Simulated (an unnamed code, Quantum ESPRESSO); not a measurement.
# ZnGe (Pm-3m): faulty phonon inputs, part 2 of 2

Wanted: the program's answer to mistakes in the inputs for ZnGe (Pm-3m).

Quantum ESPRESSO 7.5; DFT PBEsol, scalar-relativistic, plane waves, GBRV ultrasoft pseudopotentials.

So far. Step 3 (Linear response at Γ): The acoustic modes at Γ come out as far as 30.7 cm⁻¹ from zero, where they should vanish, a sizeable error of basis and grid or of the response kernel of this functional.

The structure was built from a prototype and need not be the compound's stable phase.

## (6) Response at one wavevector: one k-point

The response is run on the faulty ground state of the step before.

It starts from a fresh copy of the ground state of step 5.

Contents of ph.in:

```
phonons
&inputph
   prefix = 'x'
   outdir = './tmp'
   fildyn = 'b.dyn'
   tr2_ph = 1.0d-18
   alpha_mix(1) = 0.4
   nmix_ph = 8
   niter_ph = 50
/
0.499999999599 0.000000000000 0.499999999599
```

On the command line:

```
$ OMP_NUM_THREADS=1 mpirun -n 4 ph.x -nk 1 -in ph.in > ph.out
```

The program printed:

```text
[banners, grids, parts of the stress and lines that vanish by symmetry left out]
[banner, memory and clock lines left out]
Program PHONON v.7.5

     ./tmp/x.save/

     IMPORTANT: XC functional enforced from input :
     Exchange-correlation= PBESOL
                           (   1   4  10   8   0   0   0)
     Any further DFT definition will be discarded
     Please, verify this is what you really want

     Reading collected, re-writing distributed wavefunctions in ./tmp/

     Number and degeneracy of irreps per q-point
       N         xq(1)         xq(2)         xq(3)   N irreps
       1   0.500000000   0.000000000   0.500000000       4
        1   1   2   2

     Calculation of q =    0.5000000   0.0000000   0.5000000

     Title:
     phonons

     bravais-lattice index     =            1
     lattice parameter (alat)  =       6.0989  a.u.
     unit-cell volume          =     226.8557 (a.u.)^3
     number of atoms/cell      =            2
     number of atomic types    =            2
     number of electrons       =        34.00
     number of Kohn-Sham states=           21
     kinetic-energy cutoff     =      45.0000  Ry
     charge density cutoff     =     270.0000  Ry
     Exchange-correlation= PBESOL
                           (   1   4  10   8   0   0   0)

     celldm(1)=   6.098877  celldm(2)=   0.000000  celldm(3)=   0.000000
     celldm(4)=   0.000000  celldm(5)=   0.000000  celldm(6)=   0.000000

     crystal axes: (cart. coord. in units of alat)
               a(1) = (   1.000000   0.000000   0.000000 )
               a(2) = (   0.000000   1.000000   0.000000 )
               a(3) = (   0.000000   0.000000   1.000000 )

     reciprocal axes: (cart. coord. in units 2 pi/alat)
               b(1) = (  1.000000  0.000000  0.000000 )
               b(2) = (  0.000000  1.000000  0.000000 )
               b(3) = (  0.000000  0.000000  1.000000 )

     PseudoPot. # 1 for Ge read from file:
     ./pseudo/Ge.upf
     Pseudo is Ultrasoft + core correction, Zval = 14.0
     Using radial grid of  873 points,  6 beta functions with:
                l(1) =   0
                l(2) =   0
                l(3) =   1
                l(4) =   1
                l(5) =   2
                l(6) =   2
     Q(r) pseudized with  8 coefficients,  rinner =    1.400   1.400   1.400
                                                       1.400   1.400

     PseudoPot. # 2 for Zn read from file:
     ./pseudo/Zn.upf
     Pseudo is Ultrasoft, Zval = 20.0
     Using radial grid of  943 points,  6 beta functions with:
                l(1) =   0
                l(2) =   0
                l(3) =   1
                l(4) =   1
                l(5) =   2
                l(6) =   2
     Q(r) pseudized with  8 coefficients,  rinner =    1.100   1.100   1.100
                                                       1.100   1.100

     atomic species   valence    mass     pseudopotential
     Ge               14.00    72.63000     Ge( 1.00)
     Zn               20.00    65.38000     Zn( 1.00)

     48 Sym. Ops., with inversion, found

   Cartesian axes

     site n.     atom                  positions (alat units)
         1        Ge     tau(   1) = (   0.0000000   0.0000000   0.0000000  )
         2        Zn     tau(   2) = (   0.5000000   0.5000000   0.5000000  )

     number of k points=     2  Marzari-Vanderbilt smearing, width (Ry)=  0.0200
                       cart. coord. in units 2pi/alat
        k(    1) = (   0.0000000   0.0000000   0.0000000), wk =   2.0000000
        k(    2) = (   0.5000000   0.0000000   0.5000000), wk =   0.0000000

     Dense  grid:    17071 G-vectors     FFT dimensions: (  32,  32,  32)

     Smooth grid:     9171 G-vectors     FFT dimensions: (  27,  27,  27)

     The potential is recalculated from file :
     .x.save/charge-density

     Starting wfcs are   22 atomic wfcs

     Band Structure Calculation
     Davidson diagonalization with overlap

     ethr =  2.94E-11,  avg # of iterations =  8.5

     End of band structure calculation

          k = 0.0000 0.0000 0.0000 (  1189 PWs)   bands (ev):

  -114.5909 -68.8910 -68.8910 -68.8910 -12.2446 -12.2446 -12.1793 -12.1793
   -12.1793  -0.0365   4.0097   4.0097   4.3695   4.3695   4.3695  13.5354
    13.5354  13.5354  14.5819  18.4753  18.4753

          k = 0.5000 0.0000 0.5000 (  1132 PWs)   bands (ev):

  -114.5907 -68.8918 -68.8918 -68.8905 -12.2196 -12.2156 -12.1928 -12.1928
   -12.1727   3.1278   4.1168   4.2679   4.2679   4.4797   6.4808   7.9112
     7.9112   9.6497  17.6301  22.0818  22.1245

     the Fermi energy is    13.6338 ev

     Writing config to output data dir .x.save/ :
     XML data file

     phonons

     bravais-lattice index     =            1
     lattice parameter (alat)  =       6.0989  a.u.
     unit-cell volume          =     226.8557 (a.u.)^3
     number of atoms/cell      =            2
     number of atomic types    =            2
     kinetic-energy cut-off    =      45.0000  Ry
     charge density cut-off    =     270.0000  Ry
     convergence threshold     =      1.0E-18
     beta                      =       0.4000
     number of iterations used =            8
     Exchange-correlation= PBESOL
                           (   1   4  10   8   0   0   0)

     celldm(1)=    6.09888  celldm(2)=    0.00000  celldm(3)=    0.00000
     celldm(4)=    0.00000  celldm(5)=    0.00000  celldm(6)=    0.00000

     crystal axes: (cart. coord. in units of alat)
               a(1) = (  1.0000  0.0000  0.0000 )
               a(2) = (  0.0000  1.0000  0.0000 )
               a(3) = (  0.0000  0.0000  1.0000 )

     reciprocal axes: (cart. coord. in units 2 pi/alat)
               b(1) = (  1.0000  0.0000  0.0000 )
               b(2) = (  0.0000  1.0000  0.0000 )
               b(3) = (  0.0000  0.0000  1.0000 )

     Atoms inside the unit cell:

     Cartesian axes

     site n.  atom      mass           positions (alat units)
        1  Ge     72.6300   tau(    1) = (    0.00000    0.00000    0.00000  )
        2  Zn     65.3800   tau(    2) = (    0.50000    0.50000    0.50000  )

     Computing dynamical matrix for
                    q = (   0.5000000   0.0000000   0.5000000 )

     17 Sym.Ops. (with q -> -q+G )

     G cutoff =  254.3922  (   4267 G-vectors)     FFT grid: ( 32, 32, 32)
     G cutoff =  169.5948  (   2293 G-vectors)  smooth grid: ( 27, 27, 27)

     number of k points=     2  Marzari-Vanderbilt smearing, width (Ry)=  0.0200
                       cart. coord. in units 2pi/alat
        k(    1) = (   0.0000000   0.0000000   0.0000000), wk =   2.0000000
        k(    2) = (   0.5000000   0.0000000   0.5000000), wk =   0.0000000

     PseudoPot. # 1 for Ge read from file:
     ./pseudo/Ge.upf
     Pseudo is Ultrasoft + core correction, Zval = 14.0
     Using radial grid of  873 points,  6 beta functions with:
                l(1) =   0
                l(2) =   0
[...]
l(6) =   2
     Q(r) pseudized with  8 coefficients,  rinner =    1.400   1.400   1.400
                                                       1.400   1.400

     PseudoPot. # 2 for Zn read from file:
     ./pseudo/Zn.upf
     Pseudo is Ultrasoft, Zval = 20.0
     Using radial grid of  943 points,  6 beta functions with:
                l(1) =   0
                l(2) =   0
                l(3) =   1
                l(4) =   1
                l(5) =   2
                l(6) =   2
     Q(r) pseudized with  8 coefficients,  rinner =    1.100   1.100   1.100
                                                       1.100   1.100

     Mode symmetry, D_4h(4/mmm) point group:

     Atomic displacements:
     There are    4 irreducible representations

     Representation     1      1 modes -  To be done

     Representation     2      1 modes -  To be done

     Representation     3      2 modes -  To be done

     Representation     4      2 modes -  To be done

     Message from routine init_vloc:
     Interpolation table for Vloc re-allocated

     Alpha used in Ewald sum =   2.5000

     Representation #   1 mode #   1

     Self-consistent Calculation

      iter #   1   av.it.:   4.0
      thresh= 1.000E-02 alpha_mix =  0.400 |ddv_scf|^2 =  6.737E-05

      iter #   2   av.it.:   7.0
      thresh= 8.208E-04 alpha_mix =  0.400 |ddv_scf|^2 =  1.121E-05

      iter #   3   av.it.:   7.0
      thresh= 3.348E-04 alpha_mix =  0.400 |ddv_scf|^2 =  2.330E-07

      iter #   4   av.it.:   9.0
      thresh= 4.827E-05 alpha_mix =  0.400 |ddv_scf|^2 =  2.398E-10

      iter #   5   av.it.:   9.0
      thresh= 1.548E-06 alpha_mix =  0.400 |ddv_scf|^2 =  8.061E-11

      iter #   6   av.it.:   9.0
      thresh= 8.978E-07 alpha_mix =  0.400 |ddv_scf|^2 =  2.068E-13

      iter #   7   av.it.:  10.0
      thresh= 4.548E-08 alpha_mix =  0.400 |ddv_scf|^2 =  3.061E-15

      iter #   8   av.it.:  10.0
      thresh= 5.533E-09 alpha_mix =  0.400 |ddv_scf|^2 =  7.355E-17

      iter #   9   av.it.:   9.0
      thresh= 8.576E-10 alpha_mix =  0.400 |ddv_scf|^2 =  5.531E-20

     End of self-consistent calculation

     Convergence has been achieved

     Representation #   2 mode #   2

     Self-consistent Calculation

      iter #   1   av.it.:   5.0
      thresh= 1.000E-02 alpha_mix =  0.400 |ddv_scf|^2 =  1.692E-04

      iter #   2   av.it.:   7.0
      thresh= 1.301E-03 alpha_mix =  0.400 |ddv_scf|^2 =  3.904E-05

      iter #   3   av.it.:   8.0
      thresh= 6.248E-04 alpha_mix =  0.400 |ddv_scf|^2 =  1.843E-07

      iter #   4   av.it.:  10.0
      thresh= 4.293E-05 alpha_mix =  0.400 |ddv_scf|^2 =  8.328E-10

      iter #   5   av.it.:  10.0
      thresh= 2.886E-06 alpha_mix =  0.400 |ddv_scf|^2 =  1.775E-10

[...]
End of self-consistent calculation

     Convergence has been achieved

     Representation #   3 modes #   3   4

     Self-consistent Calculation

[...]
End of self-consistent calculation

     Convergence has been achieved

     Representation #   4 modes #   5   6

     Self-consistent Calculation

[...]
iter #   4   av.it.:  11.0
      thresh= 5.070E-05 alpha_mix =  0.400 |ddv_scf|^2 =  5.230E-09

      iter #   5   av.it.:  11.5
      thresh= 7.232E-06 alpha_mix =  0.400 |ddv_scf|^2 =  3.590E-11

      iter #   6   av.it.:  11.0
      thresh= 5.992E-07 alpha_mix =  0.400 |ddv_scf|^2 =  6.404E-12

      iter #   7   av.it.:  11.0
      thresh= 2.531E-07 alpha_mix =  0.400 |ddv_scf|^2 =  1.879E-14

      iter #   8   av.it.:  12.0
      thresh= 1.371E-08 alpha_mix =  0.400 |ddv_scf|^2 =  1.727E-15

      iter #   9   av.it.:  11.0
      thresh= 4.155E-09 alpha_mix =  0.400 |ddv_scf|^2 =  1.048E-17

      iter #  10   av.it.:  12.5
      thresh= 3.237E-10 alpha_mix =  0.400 |ddv_scf|^2 =  6.849E-20

     End of self-consistent calculation

     Convergence has been achieved

     Number of q in the star =    3
     List of q in the star:
          1   0.500000000   0.000000000   0.500000000
          2   0.000000000   0.500000000   0.500000000
          3   0.500000000   0.500000000   0.000000000

     Diagonalizing the dynamical matrix

     q = (    0.500000000   0.000000000   0.500000000 )

 **************************************************************************
     freq (    1) =       2.996386 [THz] =      99.948692 [cm-1]
     freq (    2) =       9.120339 [THz] =     304.221774 [cm-1]
     freq (    3) =       9.120339 [THz] =     304.221774 [cm-1]
     freq (    4) =      15.854106 [THz] =     528.836041 [cm-1]
     freq (    5) =      38.990469 [THz] =    1300.582055 [cm-1]
     freq (    6) =      38.990469 [THz] =    1300.582055 [cm-1]
 **************************************************************************

     Mode symmetry, D_4h(4/mmm) point group:

     freq (   1-   1) =         99.9  [cm-1]   --> A_2u X_4' M_4'
     freq (   2-   3) =        304.2  [cm-1]   --> E_u  X_5' M_5'
     freq (   4-   4) =        528.8  [cm-1]   --> B_1u X_2' M_2'
     freq (   5-   6) =       1300.6  [cm-1]   --> E_u  X_5' M_5'
```

The run ended normally, but on settings that are not sound.

The fault: one k-point.

One point can't stand for the zone of a small cell; the mesh has to be converged.

## (7) What came out

| Quantity | Value |
| --- | --- |
| Electron-phonon sums without their files (ph.x) | refused: Error in routine phq_readin (1) |
| One k-point (pw.x) | ran to the end; the pressure is 11.60 GPa against -0.3580 GPa in the sound run |
| One k-point (ph.x) | ran to the end |

What this shows: An error message ends the chain for electron-phonon sums without their files. It runs on without an error for one k-point; there the results, not the exit status, have to be read.

[Host names and launcher messages were left out of these logs when they were recorded.]

[Logs are printed without paths, hosts, clocks, repeated set-up lines and the standing remarks that a program may print on its own settings, such as how far it seeks lower states.]

[Hosts, paths, dates, database ids (printed as entryN), source tags and the programs' standing remarks are cut or masked in the printed files.]
